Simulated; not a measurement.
# MnSe (Fm-3m): electron–phonon coupling and resistivity, part 2 of 6

How good a conductor is MnSe (Fm-3m) when only phonons scatter, and how much computing does the answer need?

DFT PBEsol, scalar-relativistic, plane waves, PAW.

So far. Step 2 (Relaxation): The largest force is now zero by symmetry and the largest stress component 0.044 GPa. The relaxed cell has a = 5.223 Å (conventional setting).

## (3) Relaxing cell and atoms

The cell moved far, so the relaxation is started again from the new cell to confirm it.

Input file input.yaml:

```yaml
crystal:
  lattice:
    - [0.0, 2.6114030516, 2.6114030516]
    - [2.6114030516, 0.0, 2.6114030516]
    - [2.6114030516, 2.6114030516, 0.0]
  atoms:
    - { symbol: Mn, position: [0.0, 0.0, 0.0], spin: 4.27 }
    - { symbol: Se, position: [0.5, 0.5, 0.5] }
kpoints:
  mp_grid: { grid: [10, 10, 10] }
hamiltonian:
  xc: pbesol
scf:
  occupations: { method: gaussian, width: 0.1 }
output:
  forces: true
  stress: true
  eigenvalues: true
  populations: true
  write_density: true
  write_potential: true
  elf: true
  volumetric_format: npy
magnetization:
  spin_polarized: true
relax:
  adjacent_minimum: "off"
  f_tol: 0.005
  max_steps: 80
  cell: { stress_tol: 0.05 }
```

The run is started by

```
> dft run input.yaml --threads 4 --pin off --max-ram 10240MiB --backend cpu --events-out ev --progress --plain --runs-dir out
```

Numbers of over 12 decimals in the logs are rounded to 6 here.

What it wrote:

```text
[the first part of the log is left out]
  E_ewald      = -3761.182621
  E_core_change = 1.178101  (= ΣΔE_core)
  E_smearing   = -0.005907  (= −TS)
  E_closure    = -0.000000  (closes the sum)
  Σ components = -9293.431217   (vs F -9293.431217, Δ=0.00e0)
[...]
--- Stress (GPa, compression-positive) ---
       -0.044369       0.000000      -0.000000
        0.000000      -0.044369      -0.000000
        0.000000       0.000000      -0.044369
  P = ⅓ Tr σ = -0.0444 GPa (-0.444 kbar)
--- Band table (eV; the first three rows and the last of 94) ---
[...]
--- Relaxed structure (1 steps of the walk, 1 accepted, 1 SCFs on fresh bases) ---
[...]
cell:  # Å, volume = 35.6165 Å³
    - [0.0, 2.6114030516, 2.6114030516]
    - [2.6114030516, 0.0, 2.6114030516]
    - [2.6114030516, 2.6114030516, 0.0]
  atoms:
    - { symbol: Mn, position: [0.0, 0.0, 0.0] }
    - { symbol: Se, position: [0.5, 0.5, 0.5] }
--- Löwdin populations: 2 sites ---
  site symbol       q [e]    m [muB]
     0     Mn     14.1557     4.1054
     1     Se     16.6776     0.1396
  spilling = 0.005377 (of n_electrons = 31.000000)
```

The job ended after 2.9 s (4 threads of Arm Neoverse V2, shared host; peak memory 0.38 GiB; 9.8 s of CPU time).

Little changed from the start: no atom moved by 0.005 Å and no cell edge by 0.1 %.

This step gave:

| Item | Value |
| --- | --- |
| pressure | -0.04437 GPa |

Spin density in the ac plane of the conventional cell at fractional y = 0.000, with atoms of Mn and Se within 0.2 Å of it.

Ten even steps from '0' (0.0 e/Å³) to '9' (6.1 e/Å³), each cell a mean:
```
72000000000015
10000000000001
00000000000000
00000000000000
00000000000000
00000023100000
00000179300000
00000157200000
00000011000000
00000000000000
00000000000000
00000000000000
31000000000002
93000000000017
```
Columns run along a (5.2 Å), rows up along c (5.2 Å), edges of the conventional cell, whose origin can differ from the input's. Atoms in or near the plane, at fractional coordinates: Mn at (0.00, 0.00), Mn at (0.50, 0.50), Se at (0.50, 0.00), Se at (0.00, 0.50).

Valence density in the ac plane of the conventional cell at fractional y = 0.000, with atoms of Mn and Se within 0.2 Å of it. It is the smooth field of the valence electrons, not physical close to the nuclei.

Values in e/Å³, 14 rows by 14 columns, each cell a mean:
```
16  6  1  0  1  2 13 20  5  1  0  0  3 12
 3  1  0  0  0  1  2  3  1  0  0  0  1  3
 0  0  0  0  0  0  1  1  0  0  0  0  0  0
 0  0  0  0  0  0  0  0  0  0  0  0  0  0
 1  1  0  0  0  0  1  1  0  0  0  0  0  1
 8  2  1  0  0  1  6  8  3  0  0  0  1  5
31  8  1  0  0  3 16 22  8  1  0  1  3 20
20  5  1  0  0  3 12 16  6  1  0  1  2 13
 3  1  0  0  0  1  3  3  1  0  0  0  1  2
 1  0  0  0  0  0  0  0  0  0  0  0  0  1
 0  0  0  0  0  0  0  0  0  0  0  0  0  0
 1  0  0  0  0  0  1  1  1  0  0  0  0  1
 8  3  0  0  0  1  5  8  2  1  0  0  1  6
22  8  1  0  1  3 20 31  8  1  0  0  3 16
```
Columns run along a (5.2 Å), rows up along c (5.2 Å), edges of the conventional cell, whose origin can differ from the input's. Atoms in or near the plane, at fractional coordinates: Mn at (0.00, 0.00), Mn at (0.50, 0.50), Se at (0.50, 0.00), Se at (0.00, 0.50).

ELF in the ac plane of the conventional cell at fractional y = 0.000, with atoms of Mn and Se within 0.2 Å of it. It is the smooth field of the valence electrons, not physical close to the nuclei.

Ten even steps from '0' (0.14) to '9' (0.84), each cell a mean:
```
95128842785038
42026888884013
00003688751000
55200223210145
88620011001588
68850256402787
16850499613882
27850389512884
88840134202688
87510000000368
32101455520022
10015888862001
64027876885025
96138821685049
```
Columns run along a (5.2 Å), rows up along c (5.2 Å), edges of the conventional cell, whose origin can differ from the input's. Atoms in or near the plane, at fractional coordinates: Mn at (0.00, 0.00), Mn at (0.50, 0.50), Se at (0.50, 0.00), Se at (0.00, 0.50).

The largest force is now zero by symmetry and the largest stress component 0.044 GPa, small enough for phonons.

## (4) Phonons by linear response: q 2×2×2, k 6×6×6

Before any scattering is computed, the phonons show whether the structure is a minimum.

input.yaml, the sections that differ from step 3:

```yaml
kpoints:
  mp_grid: { grid: [6, 6, 6] }
scf:
  occupations: { method: gaussian, width: 0.15 }
output:
  eigenvalues: true
  populations: true
phonons:
  method: dfpt
  qmesh: [2, 2, 2]
  temperatures: { t_max: 1000, t_step: 50 }
  qpath:
    path:
      - [[0.0, 0.0, 0.0], [0.5, 0.0, 0.5], [0.625, 0.25, 0.625]]
      - [[0.375, 0.375, 0.75], [0.0, 0.0, 0.0], [0.5, 0.5, 0.5], [0.5, 0.25, 0.75], [0.5, 0.0, 0.5]]
    npoints: 10
# crystal, hamiltonian, magnetization: as in step 3
# relax: removed
```

What it wrote:

```text
[...]
Crystal: 2 atoms, lattice volume = 35.617 Å³
Basis set: ecut = 420 eV, 725 PW (Γ), exchange–correlation on 50×50×50 points (8 copies of the dense FFT grid, shifted against one another)
Bands: 22, of which v1, the nominal top of the filled ones, is band 16 counted from 1 (15 counted from 0)
Symmetry: 48 space group operations
[...]
k-points: 16 of 216
[...]
Starting moments: Σ|m| = 4.27 μB on 1 of 2 sites
[...]
SCF 1 converged in 11 iterations: F = -9293.459837 eV  dr2 = 2.02e-9
[...]
a single point of the input's cell can leave the moments in the input for a lower state (scf.lower_state_search): this run first made a single point of its cell. This run's own SCFs start from the density of the state that the single point found, with the moments in the input. The single point stayed on the moments in the input.
[...]
Stability of the state it starts from, as read at its close in the collinear treatment: not read negative (Ritz values of 1 − χ₀K, real part plus size of imaginary part, from 0.93 to 1.0, by its mixing steps under the symmetry group of the SCF that read it); its run was given moments
[...]
SCF iter   5: F=-9293.459837 eV  HF=-9293.459837 eV  |F-HF|=3.64e-12  |Δ(HF+E_count)|=  1.82e-12  Δρ=1.64e-8 (↑1.64e-8 ↓1.12e-8)  dr2=4.68e-14  dr2_m=5.14e-14  M=4.435 μB ∫|m|=4.438 μB  ethr=1.00e-12  ⟨swp⟩=3.0  Hψ=2528  notcnv=0
SCF 2 converged in 5 iterations: F = -9293.459837 eV  dr2 = 4.68e-14
[...]
SCF iter   1: F=—  HF=-9293.459837 eV  |F-HF|=—  |Δ(HF+E_count)|=         —  Δρ=7.19e-8 (↑6.62e-8 ↓7.19e-8)  dr2=2.32e-12  dr2_m=1.04e-12  M=4.435 μB ∫|m|=4.438 μB  β_m=0.30  ethr=4.88e-9  ⟨swp⟩=3.0  Hψ=4971  notcnv=0
eigensolver tolerance schedule: the retry pair's looser diagonalisation over-reported the residual by 651619.19 of it (diagonalisation noise at an unbounded share of the residual, at the tolerance the schedule requests for it); recorded, not acted on — ethr = c·dr2/N_el stays at c = 1.0e-1
[...]
SCF iter   2: F=-9293.459837 eV  HF=-9293.459837 eV  |F-HF|=1.82e-12  |Δ(HF+E_count)|=  2.64e-10  Δρ=3.05e-8 (↑3.05e-8 ↓3.01e-8)  dr2=3.07e-13  dr2_m=2.42e-13  M=4.435 μB ∫|m|=4.438 μB  ethr=1.00e-12  ⟨swp⟩=6.0  Hψ=2800  notcnv=0
SCF 3 converged in 2 iterations: F = -9293.459837 eV  dr2 = 3.07e-13
phonons: the bands overlap, so this run is a metal and interpolates without the dipole-dipole term. If the crystal is really an insulator or semiconductor, its LO-TO splitting is missing
NSCF: frozen V_eff on 16 k-points
[...]
DFPT response loops at q = (0, 0, 0) (fractional): preconditioner auto → Kerker (q_TF=auto, 2.666 Å⁻¹) (partly filled bands, converged f_vac=0.000); β = 1.00, the filter's whole step (`scf.mixing.beta` (0.30) is not read by the response loops under this deck's `scf.mixing.preconditioner`; to damp them name `kerker` or `kerker_dos`, under which they read `scf.mixing.beta`, and type it under 1.00, their step now; both keys bind the ground state too); Anderson in place of MSR1
[...]
SCF converged after 5 iterations
Magnetization: 4.4345 μB (17.7173 up, 13.2827 down)
Absolute magnetization: 4.4349 μB (∫|ρ↑−ρ↓|, with the PAW one-centre terms)
[...]
Per-site moments (μB) at R_I (Å): [(3.994352, 1.077203758785), (0.091876, 1.077203758785)]
Free energy (F): -9293.459837 eV
[...]
Internal energy: -9293.452830 eV  (E = F + TS)
E sigma→0 (E₀):  -9293.456333 eV
Entropy (-TS):   -0.007007 eV (-3.503 meV/atom)
Fermi energy:    12.970787 eV
[...]
--- Band table (eV; the first three rows and the last of 32) ---
  k-point 0 ↑: bands = [... 12 lower, 9.5965, 9.7018, 9.7018, 11.4630, 11.4630, 11.4630, 14.8915, 21.6308, ... 2 higher]
  k-point 1 ↑: bands = [... 12 lower, 9.0367, 9.7399, 9.7399, 10.5013, 12.2555, 12.2555, 16.4246, 20.0248, ... 2 higher]
  k-point 2 ↑: bands = [... 12 lower, 8.2831, 10.0115, 10.0115, 10.4337, 13.3696, 13.3696, 16.1657, 19.0405, ... 2 higher]
  k-point 15 ↓: bands = [... 12 lower, 8.8133, 13.1075, 13.8557, 14.1055, 14.2564, 14.3325, 17.3568, 20.2575, ... 2 higher]
--- Phonons (Γ-DFPT): 2 representative perturbations + reference (Σ response iterations 10) ---
  ASR residual: 1.016e-5 → 0.000e0 eV/Å²; symmetrization residual: 6.562e-10 eV/Å²
  ASR residual per site (eV/Å²): 1.02e-5 3.84e-6
  Γ frequencies (cm⁻¹): 0.00 0.00 0.00 194.06 194.06 194.06
--- Phonons (arbitrary-q DFPT): 3 irreducible q on the 2×2×2 mesh ---
  q = [0.0000, 0.0000, 0.0000] (star 1, of the zone-centre solve; hermiticity 2.92e-10, symmetrization 1.57e-12): -0.00 0.00 0.00 194.06 194.06 194.06
  q = [0.0000, 0.0000, -0.5000] (star 4, 2 solved perturbations on 68 of 216 k-point pairs; hermiticity 5.77e-13, symmetrization 5.63e-12): 118.85 118.85 147.79 147.79 172.46 193.31
  q = [0.0000, -0.5000, -0.5000] (star 3, 4 solved perturbations in 152 linear systems a pass and spin channel, the states on 46 of 216 k-point pairs; hermiticity 6.08e-7, symmetrization 1.23e-12): 59.90 59.90 85.55 200.19 200.19 209.66
  sum rule: each row above includes the acoustic sum rule's correction from the zone centre's row sums; it moved no ω² by more than (0.22 cm⁻¹)²
  mesh force constants: q→R imaginary residual 4.44e-17; ASR residual 1.016e-5 → 0.000e0 eV/Å²; symmetrization residual 5.329e-15 eV/Å²
  interpolated dispersion: 62 rows × 6 modes
  density of states and harmonic sums: on the 20×20×20 q-mesh, interpolated from the force constants of a 2×2×2 supercell (no non-analytic term)
  largest difference from the sums on the solved wave vectors: F 7.78e-2 eV, S 1.10e-4 and C_V 3.23e-5 eV/K
  zero-point energy: 0.052648 eV/cell   skipped modes (ω ≤ 0): 3   left out of the sums: 6.25e-5 of the cell's modes: C_V's classical limit lies that fraction below 3 k_B per atom; for a crystal, a wire or a layer, F and S can be off by more, and a phonons.interpolated_qmesh denser along its periods is the remedy for the sampling
--- Löwdin populations: 2 sites ---
  site symbol       q [e]    m [muB]
     0     Mn     14.1236     4.2186
     1     Se     16.7089     0.1821
  spilling = 0.005400 (of n_electrons = 31.000000)
```

Elapsed: 16 s, on 4 threads; peak memory 0.81 GiB; 57 s of CPU time.

Numbers from this step:

```yaml
magnetization: 4.435 μB
absolute_magnetization: 4.435 μB
site_moments: 3.994, 0.09188 μB
zero_point_energy: 0.05265 eV/cell
share_of_imaginary_modes_in_the_plain_interpolation_between_solved_wavevectors: 0
highest_frequency_solved_or_plainly_interpolated: 209.7 cm⁻¹
debye_temperature_second_moment: 279 K
```

Solved on the 2×2×2 mesh alone; all other wavevectors are interpolated. Phonon branches along the path, in cm⁻¹:

```
    point  branch 1  branch 2  branch 3  branch 4  branch 5  branch 6
        Γ         0         0         0       194       194       194
  halfway        46        46       147       153       198       198
        X        60        60        86       200       200       210
  halfway        67        78        85       195       199       209
        U        83        85       111       181       195       207
jump to K        83        85       111       181       195       207
  halfway        52        98       136       159       185       200
        Γ         0         0         0       194       194       194
  halfway        69        69       112       179       179       200
        L       119       119       148       148       172       193
  halfway        98        98       144       156       193       196
        W        78        78       146       152       205       205
  halfway        66        85        96       187       202       208
        X        60        60        86       200       200       210
```

The phonon branches as a text plot (rows in cm⁻¹):

```
    205 |           ************                         ********
    197 |******************     *************************      **
    188 |  *     *      ** *    *****    ***         *        *
    179 |   *             * ****  **        *      **        *
    170 |    ** *          *     *           *  ***         *
    162 |                    ** *             **           *
    153 |      *            *  *                * *********
    144 |      *            ****              *  **********
    135 |       *          *    *                          *
    127 |    **              **              *
    118 |        *             * *              ****        *
    109 |                 * *               *  *    *        *
    100 |         **     * *    *                    **
     92 |   *       *   *         **       *  *        *
     83 |            *******     *           *          ** ******
     74 |              **   *             *               ***
     66 |  *          **     ***            *                ****
     57 |        ******         * ***      *                   **
     48 |      **                        *
     39 |    **                  *  *     *
     31 | * *                     ** *   *
     22 |  *                        **  *
     13 | *                          *  *
      4 |*                            **
         Γ           X  U|K            Γ         L        W     X
```

Lowest modes at the softest wavevector of the mesh. Modes at q = (0.500, 0.500, 0.000), with each element's share of the kinetic energy:

```
mode  frequency (cm⁻¹)  Mn %  Se %
   1              59.9    51    49
   2              59.9    51    49
   3              85.5    63    37
   4             200.2    49    51
   5             200.2    49    51
   6             209.7    37    63
```

Displacements in mode 1 (59.9 cm⁻¹), the largest set to 1, in the home cell:
```
Mn1  0.00  1.00  0.00
Se2  0.00 -0.81  0.00
```

Displacements in mode 5 (200.2 cm⁻¹), the largest set to 1, in the home cell:
```
Mn1  0.00 -1.00  0.00
Se2  0.00 -0.86  0.00
```

Among the solved wavevectors the lowest mode, translations apart, is 59.9 cm⁻¹, so these are real on this k mesh.

[end of part 2 of 6]

[Logs are printed without paths, hosts, clocks, repeated set-up lines and the standing remarks that a program may print on its own settings, such as how far it seeks lower states.]

[Hosts, paths, dates, database ids (printed as entryN), source tags and the programs' standing remarks are cut or masked in the printed files.]
